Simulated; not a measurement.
## The 1T-CoBrI monolayer under a gate

How does the 1T-CoBrI monolayer take up charge from its gate?

Calculated with an electronic-structure code; plane-wave DFT, LDA, built-in PAW.

**1. The starting structure**

The cell holds 3 atoms: 1 I, 1 Co and 1 Br. Cell: a = 3.680 Å, b = 3.680 Å, c = 36.363 Å, α = 90.0°, β = 90.0°, γ = 120.0°. Vacuum lies along c.

**2. Relaxing the slab**

The starting cell is a guess, so the in-plane lattice and the atoms are relaxed first, with the slab cut off from its images along the normal.

The input, input.yaml:

```yaml
crystal:
  lattice:
    - [3.680201, 0.0, 0.0]
    - [-1.8401005, 3.187147557, 0.0]
    - [0.0, 0.0, 36.3626390714]
  atoms:
    - { symbol: I, position: [0.6666666667, 0.3333333333, 0.4633877087] }
    - { symbol: Co, position: [0.0, 0.0, 0.5049295303], spin: 3.0 }
    - { symbol: Br, position: [0.3333333333, 0.6666666667, 0.5366122913] }
  periodic: [true, true, false]
magnetization:
  spin_polarized: true
kpoints:
  mp_grid: { grid: [12, 12, 1] }
hamiltonian:
  xc: lda
scf:
  occupations: { method: fermi_dirac, width: 0.05 }
  convergence: { dr2_threshold: 1.0e-09 }
relax:
  f_tol: 0.004
  max_steps: 90
  cell: {}
output:
  write_potential: true
  write_density: true
  volumetric_format: npy
```

Command:

```sh
dft run input.yaml --threads 8 --pin off --max-ram 12288MiB --backend cpu --events-out ev --progress --plain --runs-dir out
```

Numbers of over 12 decimals in the logs are rounded to 6 here.

Log:

```text
Warning: relax.cell: scf.convergence.dr2_threshold = 1e-9 eV is looser than the 1.87099573969e-10 eV advised for a relaxation that steers and ends on the stress (1e-10 eV for each atom of the cell: 3, times the square of relax.cell.stress_2d_tol = 0.05 N/m over 12.7 Å (the atoms' height at the walk's start and 5 Å past either face), 3.949e-2 GPa, over a crystal's default 0.05). What an SCF threshold leaves in a stress goes as its square root, and in the free energy as the threshold itself, and one threshold admits the most on a small cell: [figures from the program's tests cut] Set scf.convergence.dr2_threshold to 1.87099573969e-10 eV or tighter. [rest of the remark cut]
Engine: dft, x86_64-unknown-linux-gnu
Pseudopotentials: kind: paw
Pseudopotential: I, paw, valence charge 17, recommended cutoff 420 eV (normal), I.paw
Pseudopotential: Co, paw, valence charge 17, recommended cutoff 420 eV (normal), Co.paw
Pseudopotential: Br, paw, valence charge 7, recommended cutoff 420 eV (normal), Br.paw
Functional definition: SPW92
  exchange = slater_x
  correlation = pw_c
Crystal: 3 atoms, lattice volume = 426.510 Å³
Basis set: ecut = 420 eV, 8305 PW (Γ)
Bands: 27, of which v1, the nominal top of the filled ones, is band 21 counted from 1 (20 counted from 0)
Symmetry: 6 space group operations
Space group: P3m1 (ITA 156), of the structure as read, at distance tolerance 7.5e-5 Å
Magnetic group: BNS 156.49 (UNI 1279), of the structure as read, at distance tolerance 7.5e-5 Å
k-points: 19 of 144 (time reversal used)
Non-local potential: I, projectors of the file, l = 0: 2, l = 1: 2, l = 2: 2, l = 3: 2
Non-local potential: Co, projectors of the file, l = 0: 3, l = 1: 2, l = 2: 3, l = 3: 1
Non-local potential: Br, projectors of the file, l = 0: 2, l = 1: 2, l = 2: 2
PAW form: soft (Blöchl's): semilocal exchange-correlation on the pseudo side does not see the compensation charge
PAW frozen core: I, regenerated for the run's functional, and the local potential with it (the file was generated under x = pbe(κ = 0.804, μ = 0.219515), c = pbe(β = 0.066725))
PAW frozen core: Co, regenerated for the run's functional, and the local potential with it (the file was generated under x = pbe(κ = 0.804, μ = 0.219515), c = pbe(β = 0.066725))
PAW frozen core: Br, regenerated for the run's functional, and the local potential with it (the file was generated under x = pbe(κ = 0.804, μ = 0.219515), c = pbe(β = 0.066725))
PAW one-centre angular grid: I, 590 points (default); XC on 64 Gauss nodes
PAW one-centre angular grid: Co, 590 points (default); XC on 64 Gauss nodes
PAW one-centre angular grid: Br, 110 points (default); XC on 64 Gauss nodes
Initial density: superposition of atomic densities (neutral atoms: chi_scale 0, normalization atom)
Starting moments: Σ|m| = 3 μB on 1 of 3 sites
Initial wavefunctions: pseudopotential atomic-orbital guess
Functional: x = slater, c = lda
iter 1 solved again at ethr=1.02e-3 eV; its pass at ethr=3.10e-3 eV (dr2=4.20e-1 eV) is discarded
SCF iter   1: F=—  HF=-15111.002715 eV  |F-HF|=—  |Δ(HF+E_count)|=         —  Δρ=1.04e-2 (↑5.66e-3 ↓1.04e-2)  dr2=4.29e-1  dr2_m=1.78e-1  M=2.955 μB ∫|m|=2.964 μB  β_m=0.30  ethr=1.02e-3  ⟨swp⟩=1.7  Hψ=11119  notcnv=0
Mixer restart at iter 1: flushing history
preconditioner: auto → LDOS  [metal: Δε(μ)=0.041 eV  Ē_g=10.123 eV  σ=0.050 eV  W_gap=0.20  n_scr=20 (ndim 8)  ℏωp=8.6 eV  f_vac=0.813  D(μ)=5.59/eV (n_scr^D=16)]
spin=Collinear: LDOS preconditioning applied to the charge; magnetization (m = ρ↑ − ρ↓) channel mixes plain (no charge-response kernel on spin).
SCF iter   2: F=—  HF=-15111.551068 eV  |F-HF|=—  |Δ(HF+E_count)|=   5.48e-1  Δρ=7.25e-3 (↑6.30e-3 ↓7.25e-3)  dr2=1.07e-1  dr2_m=1.35e-1  M=2.909 μB ∫|m|=2.920 μB  β_m=0.53  ethr=1.02e-3  ⟨swp⟩=5.7  Hψ=2386  notcnv=0  defer=15
SCF iter   3: F=—  HF=-15112.643400 eV  |F-HF|=—  |Δ(HF+E_count)|=         —  Δρ=3.53e-2 (↑3.41e-2 ↓3.53e-2)  dr2=2.70e-1  dr2_m=4.60e0  M=1.106 μB ∫|m|=1.224 μB  β_m=0.53  ethr=2.60e-4  ⟨swp⟩=5.3  Hψ=2954  notcnv=0  defer=54
SCF iter   4: F=—  HF=-15112.677510 eV  |F-HF|=—  |Δ(HF+E_count)|=   3.41e-2  Δρ=1.93e-2 (↑1.93e-2 ↓1.65e-2)  dr2=5.20e-2  dr2_m=1.24e0  M=1.014 μB ∫|m|=1.116 μB  β_m=0.76  ethr=2.60e-4  ⟨swp⟩=5.4  Hψ=2665  notcnv=0  defer=49
SCF iter   5: F=—  HF=-15112.621459 eV  |F-HF|=—  |Δ(HF+E_count)|=   5.61e-2  Δρ=2.84e-3 (↑2.84e-3 ↓2.83e-3)  dr2=1.09e-2  dr2_m=2.96e-2  M=0.999 μB ∫|m|=1.047 μB  β_m=0.72  ethr=1.27e-4  ⟨swp⟩=4.0  Hψ=2532  notcnv=0  defer=38
SCF iter   6: F=—  HF=-15112.617872 eV  |F-HF|=—  |Δ(HF+E_count)|=   3.59e-3  Δρ=8.14e-4 (↑2.19e-4 ↓8.14e-4)  dr2=3.32e-3  dr2_m=4.83e-4  M=0.999 μB ∫|m|=1.039 μB  β_m=0.70  ethr=2.65e-5  ⟨swp⟩=3.2  Hψ=2389  notcnv=0  defer=38
SCF iter   7: F=—  HF=-15112.617530 eV  |F-HF|=—  |Δ(HF+E_count)|=   3.42e-4  Δρ=1.42e-4 (↑1.16e-4 ↓1.42e-4)  dr2=1.16e-4  dr2_m=3.20e-5  M=0.999 μB ∫|m|=1.037 μB  β_m=0.80  ethr=8.10e-6  ⟨swp⟩=2.9  Hψ=1759  notcnv=0  defer=38
SCF iter   8: F=—  HF=-15112.617721 eV  |F-HF|=—  |Δ(HF+E_count)|=   1.90e-4  Δρ=1.26e-4 (↑8.59e-5 ↓1.26e-4)  dr2=1.23e-4  dr2_m=2.34e-6  M=0.999 μB ∫|m|=1.036 μB  β_m=0.66  ethr=2.82e-7  ⟨swp⟩=3.3  Hψ=2276  notcnv=0  defer=38
SCF iter   9: F=—  HF=-15112.617674 eV  |F-HF|=—  |Δ(HF+E_count)|=   4.66e-5  Δρ=2.41e-5 (↑2.02e-5 ↓2.41e-5)  dr2=4.10e-6  dr2_m=1.48e-6  M=0.999 μB ∫|m|=1.036 μB  β_m=0.72  ethr=2.82e-7  ⟨swp⟩=3.1  Hψ=2009  notcnv=0  defer=38
SCF iter  10: F=—  HF=-15112.617698 eV  |F-HF|=—  |Δ(HF+E_count)|=   2.37e-5  Δρ=1.13e-5 (↑7.17e-6 ↓1.13e-5)  dr2=1.54e-7  dr2_m=3.05e-7  M=0.999 μB ∫|m|=1.036 μB  β_m=0.82  ethr=1.00e-8  ⟨swp⟩=3.1  Hψ=1873  notcnv=0  defer=38
SCF iter  11: F=—  HF=-15112.617700 eV  |F-HF|=—  |Δ(HF+E_count)|=   2.51e-6  Δρ=1.41e-6 (↑9.75e-7 ↓1.41e-6)  dr2=8.35e-9  dr2_m=2.38e-9  M=0.999 μB ∫|m|=1.036 μB  β_m=0.81  ethr=3.76e-10  ⟨swp⟩=3.0  Hψ=2083  notcnv=0  defer=38
SCF iter  12: F=—  HF=-15112.617700 eV  |F-HF|=—  |Δ(HF+E_count)|=   2.05e-7  Δρ=5.90e-7 (↑5.90e-7 ↓4.70e-7)  dr2=3.44e-9  dr2_m=2.02e-10  M=0.999 μB ∫|m|=1.036 μB  β_m=0.76  ethr=2.04e-11  ⟨swp⟩=3.2  Hψ=2167  notcnv=0  defer=38
iter 13 did not close the SCF: its close was put off for the exchange–correlation potential of the local minority spin (scf_convergence_deferred on its scf_iter line)
SCF iter  13: F=-15112.617700 eV  HF=-15112.617700 eV  |F-HF|=5.15e-10  |Δ(HF+E_count)|=   1.51e-8  Δρ=1.92e-7 (↑1.92e-7 ↓1.79e-7)  dr2=3.47e-10  dr2_m=9.24e-12  M=0.999 μB ∫|m|=1.036 μB  β_m=0.76  ethr=2.44e-12  ⟨swp⟩=8.7  Hψ=7295  notcnv=0
[...]
SCF 3 converged in 11 iterations: F = -15112.675084 eV  dr2 = 5.97e-11
relax step   3: F+E_penalty+E_count = -15112.67508384 eV  Δ(F+E_penalty+E_count) = -6.419e-3 eV  max|allowed force component| = 1.545e-1 eV/Å  Δτ_max = 0.0347 Å  P = +0.396 N/m  Ω = 413.260 Å³  energy of the carried Pulay correction = +8.709e-4 eV  fix = [c, alpha, beta]  reactions: c +0.000 N/m  (11 SCF iters, accepted)
[...]
relax step   4: F+E_penalty+E_count = -15112.67647942 eV  Δ(F+E_penalty+E_count) = -1.396e-3 eV  max|allowed force component| = 8.263e-2 eV/Å  Δτ_max = 0.0200 Å  P = -0.190 N/m  Ω = 414.892 Å³  energy of the carried Pulay correction = +7.622e-4 eV  fix = [c, alpha, beta]  reactions: c -0.000 N/m  (9 SCF iters, accepted)
[...]
relax step   5: F+E_penalty+E_count = -15112.67712590 eV  Δ(F+E_penalty+E_count) = -6.465e-4 eV  max|allowed force component| = 1.114e-3 eV/Å  Δτ_max = 0.0085 Å  P = -0.015 N/m  Ω = 414.473 Å³  energy of the carried Pulay correction = +7.901e-4 eV  fix = [c, alpha, beta]  reactions: c -0.000 N/m  (8 SCF iters, accepted)
Initial wavefunctions: pseudopotential atomic-orbital guess (no wavefunctions were taken with the density)
iter 1 solved again at ethr=1.08e-6 eV; its pass at ethr=3.10e-3 eV (dr2=4.41e-4 eV) is discarded
SCF iter   1: F=—  HF=-15112.676431 eV  |F-HF|=—  |Δ(HF+E_count)|=         —  Δρ=2.75e-5 (↑2.50e-5 ↓2.75e-5)  dr2=4.83e-6  dr2_m=1.88e-8  M=0.999 μB ∫|m|=1.037 μB  β_m=0.65  ethr=1.08e-6  ⟨swp⟩=5.3  Hψ=13548  notcnv=0
preconditioner: auto → LDOS  [metal: Δε(μ)=0.071 eV  Ē_g=9.594 eV  σ=0.050 eV  W_gap=0.32  n_scr=18 (ndim 8)  ℏωp=8.7 eV  f_vac=0.814  D(μ)=2.64/eV (n_scr^D=12)]
spin=Collinear: LDOS preconditioning applied to the charge; magnetization (m = ρ↑ − ρ↓) channel mixes plain (no charge-response kernel on spin).
SCF iter   2: F=—  HF=-15112.676387 eV  |F-HF|=—  |Δ(HF+E_count)|=   4.37e-5  Δρ=2.64e-5 (↑2.64e-5 ↓2.27e-5)  dr2=6.03e-6  dr2_m=1.57e-8  M=0.999 μB ∫|m|=1.037 μB  β_m=0.56  ethr=1.18e-8  ⟨swp⟩=3.2  Hψ=2293  notcnv=0
SCF iter   3: F=—  HF=-15112.676385 eV  |F-HF|=—  |Δ(HF+E_count)|=   2.24e-6  Δρ=8.16e-6 (↑8.16e-6 ↓6.77e-6)  dr2=9.01e-7  dr2_m=2.54e-9  M=0.999 μB ∫|m|=1.037 μB  β_m=0.69  ethr=1.18e-8  ⟨swp⟩=2.5  Hψ=1347  notcnv=0
SCF iter   4: F=—  HF=-15112.676389 eV  |F-HF|=—  |Δ(HF+E_count)|=   3.66e-6  Δρ=2.82e-6 (↑2.82e-6 ↓2.72e-6)  dr2=9.58e-8  dr2_m=1.32e-10  M=0.999 μB ∫|m|=1.037 μB  β_m=0.62  ethr=2.20e-9  ⟨swp⟩=3.0  Hψ=2114  notcnv=0
SCF iter   5: F=—  HF=-15112.676389 eV  |F-HF|=—  |Δ(HF+E_count)|=   8.35e-7  Δρ=2.06e-6 (↑2.06e-6 ↓1.56e-6)  dr2=2.21e-8  dr2_m=3.12e-10  M=0.999 μB ∫|m|=1.037 μB  β_m=0.48  ethr=2.34e-10  ⟨swp⟩=3.8  Hψ=2210  notcnv=0
SCF iter   6: F=—  HF=-15112.676390 eV  |F-HF|=—  |Δ(HF+E_count)|=   1.77e-7  Δρ=7.36e-7 (↑7.36e-7 ↓3.67e-7)  dr2=2.14e-9  dr2_m=2.15e-10  M=0.999 μB ∫|m|=1.037 μB  β_m=0.36  ethr=5.40e-11  ⟨swp⟩=2.9  Hψ=1633  notcnv=0
SCF iter   7: F=—  HF=-15112.676390 eV  |F-HF|=—  |Δ(HF+E_count)|=   8.34e-9  Δρ=2.90e-7 (↑2.90e-7 ↓1.76e-7)  dr2=3.63e-10  dr2_m=1.33e-10  M=0.999 μB ∫|m|=1.037 μB  β_m=0.59  ethr=5.22e-12  ⟨swp⟩=3.2  Hψ=2112  notcnv=0
SCF iter   8: F=—  HF=-15112.676390 eV  |F-HF|=—  |Δ(HF+E_count)|=   3.06e-8  Δρ=1.03e-7 (↑8.15e-8 ↓1.03e-7)  dr2=1.93e-10  dr2_m=7.23e-12  M=0.999 μB ∫|m|=1.037 μB  β_m=0.54  ethr=1.00e-12  ⟨swp⟩=2.9  Hψ=2017  notcnv=0
SCF iter   9: F=-15112.676390 eV  HF=-15112.676390 eV  |F-HF|=1.42e-10  |Δ(HF+E_count)|=  7.35e-10  Δρ=8.57e-8 (↑6.22e-8 ↓8.57e-8)  dr2=1.18e-10  dr2_m=7.00e-13  M=0.999 μB ∫|m|=1.037 μB  ethr=1.00e-12  ⟨swp⟩=12.1  Hψ=7416  notcnv=0
SCF 6 converged in 9 iterations: F = -15112.676390 eV  dr2 = 1.18e-10
relax step   6: F+E_penalty+E_count = -15112.67638959 eV  Δ(F+E_penalty+E_count) = +7.363e-4 eV  max|allowed force component| = 9.734e-4 eV/Å  Δτ_max = 0.0000 Å  P = -0.020 N/m  Ω = 414.473 Å³  fix = [c, alpha, beta]  reactions: c -0.000 N/m  stress off target by 1.95e-2 N/m on what of the cell is left free  SCF on the basis re-selected at this cell (its energy is not comparable with the rows above)  (9 SCF iters)
basis re-selected at this cell: Δ(F+E_penalty+E_count) = +7.363e-4 eV, ΔP = -0.005 N/m vs the last step (what re-selecting the basis moved, of the pressure what is left beyond the Pulay correction that the steps carried, after the strain that the cell walked since its last selection, with what the two solves' SCF thresholds leave and, on support functions, any second-order correction that the steps lacked; it is no m [...]
WARN: The output density's exchange-correlation potential varies sharply where the density is thin. Do not read a vacuum level from v_tot or v_xc, or from such a field of the output density. On a cell that repeats whose density bears no net charge and no dipole along the vacuum's axis use v_es (v_loc + v_h of the components); under efield.dipole_correction with no amplitude use v_es + v_field, which holds any externa [...]
SCF converged after 9 iterations
Magnetization: 0.9988 μB (20.9994 up, 20.0006 down)
Absolute magnetization: 1.0365 μB (∫|ρ↑−ρ↓|, with the PAW one-centre terms)
Spin contamination: 0.0169 ħ² per cell (⟨S²⟩ above its minimum at these occupations)
Per-site moments (μB) at R_I (Å): [(0.030954, 1.042457), (0.818204, 1.015403), (0.051190, 1.015403)]
Free energy (F): -15112.676390 eV
Harris-Foulkes:  -15112.676390 eV  (|F-HF|=1.42e-10)
Internal energy: -15112.655122 eV  (E = F + TS)
E sigma→0 (E₀):  -15112.665756 eV
Entropy (-TS):   -0.021268 eV (-7.089 meV/atom)
Fermi energy:    -4.730214 eV
--- Per-component energies (eV) ---
  E_band       = -1308.737322
  E_kinetic    = 779.176076
  E_local      = -110080.255180  (includes V_loc(G=0)·N_el)
  E_nonlocal   = 454.546733
  E_hartree    = 54451.905991
  E_xc         = -545.531798
  E_vxc        = -437.402836  (∫ρ·V_xc dr)
  E_paw        = -8277.895315  (= ΣΔE_a)
  E_vpaw       = -928.613223  (= ΣTr[D̂ρ^β])
  E_aug_tail   = 0.000120  (compensation charges beyond the density's cutoff)
  E_ewald      = 48103.992275
  E_core_change = 1.405977  (= ΣΔE_core)
  E_smearing   = -0.021268  (= −TS)
  E_closure    = 0.000000  (closes the sum)
  Σ components = -15112.676390   (vs F -15112.676390, Δ=0.00e0)
--- Forces (eV/Å), atoms counted from 1 ---
  atom   1  I      0.00000000     0.00000000     0.00066909
  atom   2  Co    -0.00000000    -0.00000000    -0.00098397
  atom   3  Br     0.00000000     0.00000000    -0.00059815
  max |Σ_I F_I| component: 9.13e-4 eV/Å
--- 2D stress c σ (N/m, compression-positive) ---
       -0.019542      -0.000000      -0.000000
        0.000000      -0.019542      -0.000000
       -0.000000      -0.000000      -0.000000
  P = ½ c Tr σ = -0.0195 N/m
--- Band table (eV; the first three rows and the last of 38) ---
  k-point 0 ↑: bands = [... 17 lower, -6.4249, -6.4249, -6.0102, -4.0672, -4.0672, -1.5464, -0.5962, -0.2613, ... 2 higher]
  k-point 1 ↑: bands = [... 17 lower, -6.3648, -6.1412, -5.8541, -4.4190, -4.1537, -1.3194, -0.4053, -0.0261, ... 2 higher]
  k-point 2 ↑: bands = [... 17 lower, -6.3945, -5.9243, -5.7374, -4.9902, -4.3256, -0.8623, -0.0923, 0.2620, ... 2 higher]
  k-point 18 ↓: bands = [... 17 lower, -5.7115, -5.3917, -5.2940, -4.4456, -3.9984, -0.1735, 1.0607, 2.1739, ... 2 higher]
  the weakly bound empty levels are not read free of the cell's end (no_gap_told)
--- Relaxed structure (5 steps of the walk, 5 accepted, 1 SCFs on fresh bases) ---
  F+E_penalty+E_count = -15112.67638959 eV   max|allowed force component| = 9.734e-4 eV/Å   (the final SCF, on the basis selected at the relaxed cell)
  cell:  # Å, volume = 414.4733 Å³
    - [3.627899, -1.9355462573834765e-18, 0]
    - [-1.813950, 3.141853, 0]
    - [0, 0, 36.3626390714]
  atoms:
    - { symbol: I, position: [0.666667, 0.333333, 0.463865] }
    - { symbol: Co, position: [-2.389644058864904e-18, 0, 0.502751] }
    - { symbol: Br, position: [0.333333, 0.666667, 0.538313] }
```

Run time: 39 s. Hardware: 8 threads of Intel Xeon 6975P-C (Granite Rapids), shared host; peak memory 1.2 GiB; 4.4 min of CPU time.

The steps of the relaxation:

```csv
step,energy less that of the first step (eV),largest force component (eV/Å),volume (Å³)
1,0.0000,0.7564,426.51
2,-0.0510,0.3207,415.98
3,-0.0574,0.1545,413.26
4,-0.0588,0.0826,414.89
5,-0.0594,0.0011,414.47
6*,-0.0587,0.0010,414.47
```

Relaxation steps marked * repeat the geometry before them on a plane-wave basis chosen anew for their cell, so energy and pressure can jump there.

Forces are held to the 6 operations that the run works with; a distortion that breaks them can't arise in this run.

```csv
cell as run,before,after,change
a (Å),3.680,3.628,-1.4 %
b (Å),3.680,3.628,-1.4 %
```

The atoms that moved most (Å, along periodic axes as changes of fractional coordinates times the final cell, across vacuum about the mean position):

```csv
atom,dx,dy,dz,length
Co2,0.000,0.000,-0.079,0.079
Br3,0.000,0.000,0.062,0.062
I1,0.000,0.000,0.017,0.017
```

The relaxed structure:

```cif
data_structure
_symmetry_space_group_name_H-M 'P 1'
_symmetry_Int_Tables_number 1
_cell_length_a 3.6279
_cell_length_b 3.6279
_cell_length_c 36.3626
_cell_angle_alpha 90.000
_cell_angle_beta 90.000
_cell_angle_gamma 120.000
_cell_volume 414.47
loop_
_atom_site_label
_atom_site_type_symbol
_atom_site_fract_x
_atom_site_fract_y
_atom_site_fract_z
_atom_site_occupancy
I1 I 0.66667 0.33333 0.46387 1
Co2 Co 0.00000 0.00000 0.50275 1
Br3 Br 0.33333 0.66667 0.53831 1
```

Numbers from this step:

```yaml
energy_at_zero_smearing: -15112.6658 eV
total_moment: 0.9988 μB
site_moments: 0.03095, 0.8182, 0.05119 μB
```

Site moment by atom:

```csv
atom,site moment (μB)
I1,0.031
Co2,0.818
Br3,0.051
```

The lattice constant a goes from 3.680 to 3.628 Å.

(Part 1 of 3 ends here.)

[Logs are printed without paths, hosts, clocks, repeated set-up lines and the standing remarks that a program may print on its own settings, such as how far it seeks lower states.]

[Hosts, paths, dates, database ids (printed as entryN), source tags and the programs' standing remarks are cut or masked in the printed files.]

[Maps of the electrostatic potential energy from the program leave out the sawtooth potential of an applied field or a dipole correction, so their vacuum need not be flat; planar profiles and work functions include it.]
